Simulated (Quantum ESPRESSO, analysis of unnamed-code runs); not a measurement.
**CaO (Fm-3m):Al_Ca (+1), modes by finite differences (Quantum ESPRESSO)**

Aim: the highest vibrational modes at Al_Ca in CaO (Fm-3m), charge +1, from forces under small displacements. Model: a cell of 64 host atoms with 1 Ca taken out and 1 Al put in.

Main program and level: Quantum ESPRESSO 7.5; Quantum ESPRESSO plane-wave DFT, PBE, GBRV 1.5 PBE potentials; relaxation and finite-displacement force constants of a defect supercell.

## Step 1: Set-up

The cell holds 64 atoms: 31 Ca, 32 O and 1 Al. Cell: a = 9.661 Å, b = 9.661 Å, c = 9.661 Å, α = 90.0°, β = 90.0°, γ = 90.0°. It derives from CaO. Nearest the centre at fractional (0.500, 0.500, 0.500): Al57 at 0.04 Å, O63 at 2.40 Å, O62 at 2.40 Å, O46 at 2.41 Å, O31 at 2.42 Å, O53 at 2.42 Å, O61 at 2.45 Å, Ca59 at 3.39 Å. The cell carries charge +1.

The host's cell was relaxed beforehand at this level; the supercell's shortest repeat is 9.7 Å, and it is sampled at the zone centre.

## Step 2: Relaxation

Harmonic modes want a structure without forces; the start is slightly displaced and has no symmetry.

Contents of pw.in:

```
&CONTROL
  calculation = 'relax'
  prefix = 'pwscf'
  outdir = './tmp'
  pseudo_dir = './pseudo'
  tprnfor = .true.
  disk_io = 'low'
  nstep = 90
  forc_conv_thr = 0.00047
  etot_conv_thr = 0.0001
/
&SYSTEM
  ibrav = 0
  nat = 64
  ntyp = 3
  ecutwfc = 45
  ecutrho = 360
  nbnd = 260
  occupations = 'smearing'
  smearing = 'fd'
  degauss = 0.00073499
  tot_charge = 1
  nosym = .true.
/
&ELECTRONS
  conv_thr = 6d-08
  electron_maxstep = 100
  mixing_beta = 0.5
/
&IONS
  ion_dynamics = 'bfgs'
/
ATOMIC_SPECIES
Ca    40.0780 ca_pbe_v1.uspp.F.UPF
O     15.9990 o_pbe_v1.2.uspp.F.UPF
Al    26.9815 al_pbe_v1.uspp.F.UPF
CELL_PARAMETERS angstrom
   9.6614336492    0.0000000000    0.0000000000
   0.0000000000    9.6614336492    0.0000000000
   0.0000000000    0.0000000000    9.6614336492
ATOMIC_POSITIONS crystal
Ca    -0.0012450504   -0.0020561529   -0.0003855975
Ca     0.0006527684    0.2517637856    0.2501703263
Ca     0.2491419793   -0.0012184222    0.2511624762
Ca     0.2525381063    0.2504234911   -0.0019148224
O     -0.0014877686    0.0024841330    0.2503149881
O     -0.0026892513    0.2498700563   -0.0018059835
O      0.2490229896   -0.0007576606   -0.0011074651
O      0.2508591558    0.2499020550    0.2490848699
Ca     0.0006359892    0.0012884040    0.4974491001
Ca    -0.0003985901    0.2484773264    0.7497311653
Ca     0.2479980941    0.0000321232    0.7499411799
Ca     0.2495274960    0.2483730264    0.4993848889
O     -0.0016943586   -0.0021040491    0.7503489944
O     -0.0017223375    0.2518169603    0.5011125486
O      0.2468982605    0.0004224977    0.4982895137
O      0.2500513235    0.2500677415    0.7469128343
Ca    -0.0003624036    0.4996028694    0.0014935680
Ca    -0.0018342725    0.7511458577    0.2482937738
Ca     0.2494856495    0.4986951111    0.2522492489
Ca     0.2508821876    0.7537754218    0.0009966167
O      0.0013119058    0.5013052145    0.2490581964
O     -0.0001087237    0.7520965660   -0.0006156707
O      0.2502931235    0.4999670492    0.0009458480
O      0.2494334556    0.7497634483    0.2503763128
Ca     0.0001599501    0.4986570739    0.5013907611
Ca    -0.0020159760    0.7481351905    0.7480088486
Ca     0.2515012869    0.4994401322    0.7484924033
Ca     0.2482362534    0.7506538333    0.4983622917
O     -0.0019749836    0.5009532639    0.7481420339
O     -0.0005006061    0.7499895023    0.4993085881
O      0.2499160156    0.5020785324    0.4991974884
O      0.2480448443    0.7471483336    0.7496820874
Ca     0.4994530982    0.0004115708   -0.0007207697
Ca     0.4992568829    0.2488801107    0.2491930394
Ca     0.7502487623   -0.0005905222    0.2501559425
Ca     0.7529517160    0.2507438619   -0.0024469813
O      0.5026914167    0.0005399981    0.2485383950
O      0.5014082521    0.2500274115   -0.0009551665
O      0.7490164365   -0.0015423670    0.0000747078
O      0.7516594070    0.2494953356    0.2506533566
Ca     0.5029120617   -0.0018857304    0.5003998200
Ca     0.4995242369    0.2483554365    0.7484073059
Ca     0.7499762688    0.0006736010    0.7491746725
Ca     0.7500844448    0.2511212756    0.5004604305
O      0.5013486666    0.0007163465    0.7507576603
O      0.5028359674    0.2509675146    0.5002010123
O      0.7511022336   -0.0014269989    0.4994756915
O      0.7512315266    0.2509793371    0.7524039316
Ca     0.5000162601    0.4977296416    0.0030232267
Ca     0.5016967867    0.7483562417    0.2521360551
Ca     0.7500503074    0.4971837584    0.2493473734
Ca     0.7492098939    0.7524698946   -0.0012297378
O      0.4996062427    0.4995703110    0.2494116203
O      0.4985808410    0.7503401466    0.0016718088
O      0.7509687656    0.4985599977   -0.0017851633
O      0.7501847141    0.7489029886    0.2490216271
Al     0.4973921656    0.5030282642    0.5014231105
Ca     0.4984879459    0.7514100551    0.7520842980
Ca     0.7462900640    0.4991477278    0.7493976465
Ca     0.7510064570    0.7498114171    0.4996422405
O      0.4999093746    0.5028774079    0.7533535092
O      0.4991851730    0.7485619464    0.5041803627
O      0.7484788832    0.4991097563    0.5000567952
O      0.7507502710    0.7515976442    0.7506070174
K_POINTS gamma
```

Command:

```
$ OMP_NUM_THREADS=1 mpirun -n 4 pw.x -in pw.in > pw.out
```

What it wrote:

```text
[shortened: banners, details of potentials and solvers, and blank lines are left out]
     gamma-point specific algorithms are used
     one sub-group per band group will be used
     scalapack distributed-memory algorithm (size of sub-group:  2*  2 procs)
     bravais-lattice index     =            0
     lattice parameter (alat)  =      18.2575  a.u.
     unit-cell volume          =    6085.8512 (a.u.)^3
     number of atoms/cell      =           64
     number of atomic types    =            3
     number of electrons       =       504.00
     number of Kohn-Sham states=          260
     kinetic-energy cutoff     =      45.0000  Ry
     charge density cutoff     =     360.0000  Ry
     scf convergence threshold =      6.0E-08
     mixing beta               =       0.5000
     number of iterations used =            8  plain     mixing
     energy convergence thresh.=      1.0E-04
     force convergence thresh. =      4.7E-04
     Exchange-correlation= SLA  PW   PBE  PBE
                           (   1   4   3   4   0   0   0)
     nstep                     =           90
     crystal axes: (cart. coord. in units of alat)
               a(1) = (   1.000000   0.000000   0.000000 )
               a(2) = (   0.000000   1.000000   0.000000 )
               a(3) = (   0.000000   0.000000   1.000000 )
     PseudoPot. # 1 for Ca read from file:
     ca_pbe_v1.uspp.F.UPF
     Pseudo is Ultrasoft + core correction, Zval = 10.0
[...]
PseudoPot. # 2 for O  read from file:
     o_pbe_v1.2.uspp.F.UPF
     Pseudo is Ultrasoft + core correction, Zval =  6.0
[...]
PseudoPot. # 3 for Al read from file:
     al_pbe_v1.uspp.F.UPF
     Pseudo is Ultrasoft + core correction, Zval =  3.0
[...]
atomic species   valence    mass     pseudopotential
     Ca               10.00    40.07800     Ca( 1.00)
     O                 6.00    15.99900     O ( 1.00)
     Al                3.00    26.98150     Al( 1.00)
     No symmetry found
     site n.     atom                  positions (alat units)
         1        Ca     tau(   1) = (  -0.0012451  -0.0020562  -0.0003856  )
         2        Ca     tau(   2) = (   0.0006528   0.2517638   0.2501703  )
         3        Ca     tau(   3) = (   0.2491420  -0.0012184   0.2511625  )
         4        Ca     tau(   4) = (   0.2525381   0.2504235  -0.0019148  )
[...]
number of k points=     1  Fermi-Dirac smearing, width (Ry)=  0.0007
                       cart. coord. in units 2pi/alat
        k(    1) = (   0.0000000   0.0000000   0.0000000), wk =   2.0000000
     Dense  grid:   350738 G-vectors     FFT dimensions: ( 120, 120, 120)
     Smooth grid:   124025 G-vectors     FFT dimensions: (  80,  80,  80)
     Check: negative core charge=   -0.000002
     starting charge     504.8283, renormalised to     504.0000
     Self-consistent Calculation
     iteration #  1     ecut=    45.00 Ry     beta= 0.50
     total energy              =   -3365.91466644 Ry
     estimated scf accuracy    <      17.28849872 Ry
     iteration #  2     ecut=    45.00 Ry     beta= 0.50
     total energy              =   -3370.49054668 Ry
     estimated scf accuracy    <      10.89337614 Ry
     iteration #  3     ecut=    45.00 Ry     beta= 0.50
     total energy              =   -3372.31228455 Ry
     estimated scf accuracy    <       0.22835888 Ry
[...]
[... 467 further cycles ...]
[...]
estimated scf accuracy    <       0.00000019 Ry
     iteration #  3     ecut=    45.00 Ry     beta= 0.50
     total energy              =   -3372.64070469 Ry
     estimated scf accuracy    <       0.00000003 Ry
     iteration #  4     ecut=    45.00 Ry     beta= 0.50
     total energy              =   -3372.64070470 Ry
     estimated scf accuracy    <          4.2E-09 Ry
     iteration #  5     ecut=    45.00 Ry     beta= 0.50
     End of self-consistent calculation
          k = 0.0000 0.0000 0.0000 ( 15552 PWs)   bands (ev):
   -30.8874 -30.2806 -30.2708 -30.2527 -30.2489 -30.2380 -30.2356 -30.1952
   -30.1813 -30.1743 -30.1661 -30.1426 -30.1301 -30.1262 -30.1116 -30.1041
   -30.0883 -30.0876 -30.0782 -30.0751 -30.0743 -30.0732 -30.0689 -30.0617
   -30.0488 -30.0465 -30.0455 -30.0439 -30.0322 -30.0303 -30.0121 -12.2088
[...]
the Fermi energy is     9.6554 ev
!    total energy              =   -3372.64070470 Ry
     estimated scf accuracy    <          5.3E-10 Ry
     smearing contrib. (-TS)   =       0.00000000 Ry
     internal energy E=F+TS    =   -3372.64070470 Ry
     The total energy is F=E-TS. E is the sum of the following terms:
     one-electron contribution =    -861.81527170 Ry
     hartree contribution      =     676.56727322 Ry
     xc contribution           =    -611.99945788 Ry
     ewald contribution        =   -2575.39324834 Ry
     convergence has been achieved in   5 iterations
     Forces acting on atoms (cartesian axes, Ry/au):
     atom    1 type  1   force =    -0.00015437    0.00001397   -0.00012163
     atom    2 type  1   force =     0.00000982   -0.00012087   -0.00029329
     atom    3 type  1   force =    -0.00002355   -0.00009004   -0.00000031
     atom    4 type  1   force =    -0.00000581    0.00017033   -0.00009405
[...]
Total force =     0.001873     Total SCF correction =     0.000040
     Energy error            =      5.6E-06 Ry
     Gradient error          =      5.8E-04 Ry/Bohr
     number of scf cycles    =  64
     number of bfgs steps    =  63
     energy             old  =   -3372.6406990587 Ry
     energy             new  =   -3372.6407047015 Ry
     CASE: energy            _new < energy            _old
     new trust radius        =       0.0013513634 bohr
     new conv_thr            =       0.0000000006 Ry
ATOMIC_POSITIONS (crystal)
Ca              -0.0013798194        0.0011897898       -0.0000256699
Ca              -0.0006752898        0.2500211935        0.2508742237
Ca               0.2489619155        0.0009421016        0.2491428072
Ca               0.2501511376        0.2497985988       -0.0000476859
[...]
Check: negative core charge=   -0.000002
     Self-consistent Calculation
     iteration #  1     ecut=    45.00 Ry     beta= 0.50
     total energy              =   -3372.64070951 Ry
     estimated scf accuracy    <       0.00000144 Ry
     iteration #  2     ecut=    45.00 Ry     beta= 0.50
     total energy              =   -3372.64070970 Ry
     estimated scf accuracy    <       0.00000013 Ry
     iteration #  3     ecut=    45.00 Ry     beta= 0.50
     total energy              =   -3372.64070973 Ry
     estimated scf accuracy    <       0.00000002 Ry
     iteration #  4     ecut=    45.00 Ry     beta= 0.50
     total energy              =   -3372.64070973 Ry
     estimated scf accuracy    <          3.3E-09 Ry
     iteration #  5     ecut=    45.00 Ry     beta= 0.50
     End of self-consistent calculation
          k = 0.0000 0.0000 0.0000 ( 15552 PWs)   bands (ev):
   -30.8875 -30.2805 -30.2707 -30.2530 -30.2489 -30.2386 -30.2362 -30.1946
   -30.1807 -30.1739 -30.1657 -30.1424 -30.1297 -30.1263 -30.1116 -30.1041
   -30.0884 -30.0874 -30.0782 -30.0751 -30.0741 -30.0735 -30.0689 -30.0617
   -30.0490 -30.0467 -30.0455 -30.0440 -30.0324 -30.0305 -30.0123 -12.2088
[...]
the Fermi energy is     9.6554 ev
!    total energy              =   -3372.64070973 Ry
     estimated scf accuracy    <          4.6E-10 Ry
     smearing contrib. (-TS)   =       0.00000000 Ry
     internal energy E=F+TS    =   -3372.64070973 Ry
     The total energy is F=E-TS. E is the sum of the following terms:
     one-electron contribution =    -861.81798000 Ry
     hartree contribution      =     676.56864752 Ry
     xc contribution           =    -611.99950174 Ry
     ewald contribution        =   -2575.39187551 Ry
     convergence has been achieved in   5 iterations
     Forces acting on atoms (cartesian axes, Ry/au):
     atom    1 type  1   force =    -0.00008056    0.00001585   -0.00009075
     atom    2 type  1   force =     0.00001650   -0.00009555   -0.00029926
     atom    3 type  1   force =    -0.00002588   -0.00008418   -0.00004139
     atom    4 type  1   force =    -0.00002918    0.00013178   -0.00007551
[...]
Total force =     0.001492     Total SCF correction =     0.000034
     Energy error            =      5.0E-06 Ry
     Gradient error          =      3.7E-04 Ry/Bohr
     bfgs converged in  65 scf cycles and  64 bfgs steps
     (criteria: energy <  1.0E-04 Ry, force <  4.7E-04 Ry/Bohr)
     End of BFGS Geometry Optimization
     Final energy             =   -3372.6407097305 Ry
Begin final coordinates
ATOMIC_POSITIONS (crystal)
Ca              -0.0013798194        0.0011897898       -0.0000256699
Ca              -0.0006752898        0.2500211935        0.2508742237
Ca               0.2489619155        0.0009421016        0.2491428072
Ca               0.2501511376        0.2497985988       -0.0000476859
[...]
End final coordinates
   JOB DONE.
```

Wall time 49 min (4 MPI ranks of Arm Neoverse V1, shared host); peak memory 2.1 GiB; 3.3 h of CPU time.

Relaxation path (22 of 65):

```csv
step,energy less that of the first step (eV)
0,0.0000
3,-1.4245
6,-2.0598
9,-2.1328
12,-2.1384
15,-2.1389
18,-2.1393
21,-2.1396
24,-2.1398
27,-2.1405
30,-2.1421
34,-2.1476
37,-2.1610
40,-2.1796
43,-2.2115
46,-2.2280
49,-2.2373
52,-2.2584
55,-2.2948
58,-2.3117
61,-2.3145
64,-2.3150
```

The atoms that moved most (Å):

```csv
atom,dx,dy,dz,length
O61,-0.002,-0.025,-0.594,0.595
O53,0.001,0.006,0.571,0.571
Al57,-0.287,0.281,-0.014,0.402
O31,0.254,0.029,0.008,0.256
O62,-0.042,-0.241,-0.041,0.248
O46,-0.034,-0.181,-0.002,0.184
O63,0.182,0.013,-0.002,0.183
O54,0.010,-0.100,-0.018,0.102
```

From the first step to the last the energy fell by 2.315 eV, and the largest move was 0.59 Å (O61).

## Step 3: Displaced atoms

Forces at +u and −u give one row of force constants by a central difference; the threshold is tighter, since small differences of forces are read.

5 atoms, those nearest to the centre (O31, O53, Al57, O61 and O62) are moved by ±0.015 Å along x, y and z, one at a time: 30 runs. The first:

Contents of pw.in:

```
&CONTROL
  calculation = 'scf'
  prefix = 'pwscf'
  outdir = './tmp'
  pseudo_dir = './pseudo'
  tprnfor = .true.
  disk_io = 'low'
/
&SYSTEM
  ibrav = 0
  nat = 64
  ntyp = 3
  ecutwfc = 45
  ecutrho = 360
  nbnd = 260
  occupations = 'smearing'
  smearing = 'fd'
  degauss = 0.00073499
  tot_charge = 1
  nosym = .true.
/
&ELECTRONS
  conv_thr = 1d-09
  electron_maxstep = 100
  mixing_beta = 0.5
  startingpot = 'file'
  startingwfc = 'file'
/
ATOMIC_SPECIES
Ca    40.0780 ca_pbe_v1.uspp.F.UPF
O     15.9990 o_pbe_v1.2.uspp.F.UPF
Al    26.9815 al_pbe_v1.uspp.F.UPF
CELL_PARAMETERS angstrom
   9.6614336492    0.0000000000    0.0000000000
   0.0000000000    9.6614336492    0.0000000000
   0.0000000000    0.0000000000    9.6614336492
ATOMIC_POSITIONS crystal
Ca    -0.0013798194    0.0011897898   -0.0000256699
Ca    -0.0006752898    0.2500211935    0.2508742237
[... 28 atom lines left out ...]
O      0.2777715009    0.5050980091    0.5000197842
[... 21 atom lines left out ...]
O      0.4997556724    0.5001568125    0.3084864586
[... 3 atom lines left out ...]
Al     0.4676985851    0.5321505237    0.5000164378
[... 3 atom lines left out ...]
O      0.4997178961    0.5003322419    0.6918678221
O      0.4947909481    0.7236517253    0.4999448784
O      0.7673682888    0.5004351526    0.4998762621
O      0.7476385773    0.7485835525    0.7496776031
K_POINTS gamma
```

What it wrote:

```text
[shortened: banners, details of potentials and solvers, and blank lines are left out]
[banner, memory and clock lines left out]
     gamma-point specific algorithms are used
     one sub-group per band group will be used
     bravais-lattice index     =            0
     lattice parameter (alat)  =      18.2575  a.u.
     unit-cell volume          =    6085.8512 (a.u.)^3
     number of atoms/cell      =           64
     number of atomic types    =            3
     number of electrons       =       504.00
     number of Kohn-Sham states=          260
     kinetic-energy cutoff     =      45.0000  Ry
     charge density cutoff     =     360.0000  Ry
     scf convergence threshold =      1.0E-09
     mixing beta               =       0.5000
     number of iterations used =            8  plain     mixing
     Exchange-correlation= SLA  PW   PBE  PBE
                           (   1   4   3   4   0   0   0)
     crystal axes: (cart. coord. in units of alat)
[...]
Check: negative core charge=   -0.000002
     The initial density is read from file :
     ./tmp/pwscf.save/charge-density
     Self-consistent Calculation
     iteration #  1     ecut=    45.00 Ry     beta= 0.50
     total energy              =   -3372.63644627 Ry
     estimated scf accuracy    <       0.02592145 Ry
     iteration #  2     ecut=    45.00 Ry     beta= 0.50
[...]
total energy              =   -3372.64060673 Ry
     estimated scf accuracy    <          6.3E-09 Ry
     iteration #  9     ecut=    45.00 Ry     beta= 0.50
[...]
k = 0.0000 0.0000 0.0000 ( 15552 PWs)   bands (ev):
   -30.8842 -30.2820 -30.2705 -30.2548 -30.2510 -30.2372 -30.2345 -30.1933
[...]
the Fermi energy is     9.6554 ev
!    total energy              =   -3372.64060673 Ry
     estimated scf accuracy    <          9.0E-10 Ry
[...]
convergence has been achieved in   9 iterations
     Forces acting on atoms (cartesian axes, Ry/au):
     atom    1 type  1   force =    -0.00010028    0.00001364   -0.00009140
[...]
Total force =     0.009002     Total SCF correction =     0.000061
```

Wall time 55 s (4 MPI ranks); peak memory 1.9 GiB; 3.7 min of CPU time.

Force on O31 when it is itself moved (eV/Å):

```csv
move,Fx,Fy,Fz
−x,0.1771,0.0169,-0.0010
+x,-0.1892,-0.0183,-0.0007
−y,0.0183,0.0989,-0.0008
+y,-0.0168,-0.0983,-0.0008
−z,0.0006,0.0005,0.1219
+z,0.0009,0.0005,-0.1236
```

The 30 runs took 28 min together.

## Step 4: The modes

The force constants among the moved atoms are symmetrised, corrected on the diagonal by the sum over all atoms, weighted by the masses and diagonalised.

Frequencies (cm⁻¹): 206, 208, 223, 279, 285, 292, 310, 382, 399, 412, 447, 461, 495, 521, 534.

The highest, neighbours within 1.3 cm⁻¹ together:

```csv
mode (cm⁻¹),modes,mostly on,share
534,1,4 O atoms,0.95
521,1,Al57 and 2 O,0.99
495,1,Al57,0.64
461,1,Al57 and 4 O,1.00
447,1,4 O atoms,0.96
412,1,4 O atoms,0.88
399,1,4 O atoms,1.00
382,1,4 O atoms,0.99
```

## Step 5: What came out

| Quantity | Value |
| --- | --- |
| atoms displaced | 5 |
| highest modes | 534, 521, 495, 461 cm⁻¹ |
| highest mode lies on | 4 O atoms, share 0.95 |

What this shows: The highest mode lies at 534 cm⁻¹, with a share of 0.95 on 4 O atoms. In the relaxed cell the nearest neighbours of O31 are Al57 at 1.87 Å, Ca27 at 2.43 Å and Ca19 at 2.43 Å. The host's spectrum isn't part of this session; modes inside it are discrete here only because the other atoms are held. The runs told in this session's steps took 77 min of wall time together, on 4 MPI ranks. Limits: harmonic modes at zero temperature, one cell at the zone centre, and PBE's own bond lengths, which move frequencies by a few per cent; hydrogen in a bridge or a short hydrogen bond is strongly anharmonic, and modes on the outer displaced atoms depend on the cut.

[Logs are printed without paths, hosts, clocks, repeated set-up lines and the standing remarks that a program may print on its own settings, such as how far it seeks lower states.]

[Hosts, paths, dates, database ids (printed as entryN), source tags and the programs' standing remarks are cut or masked in the printed files.]
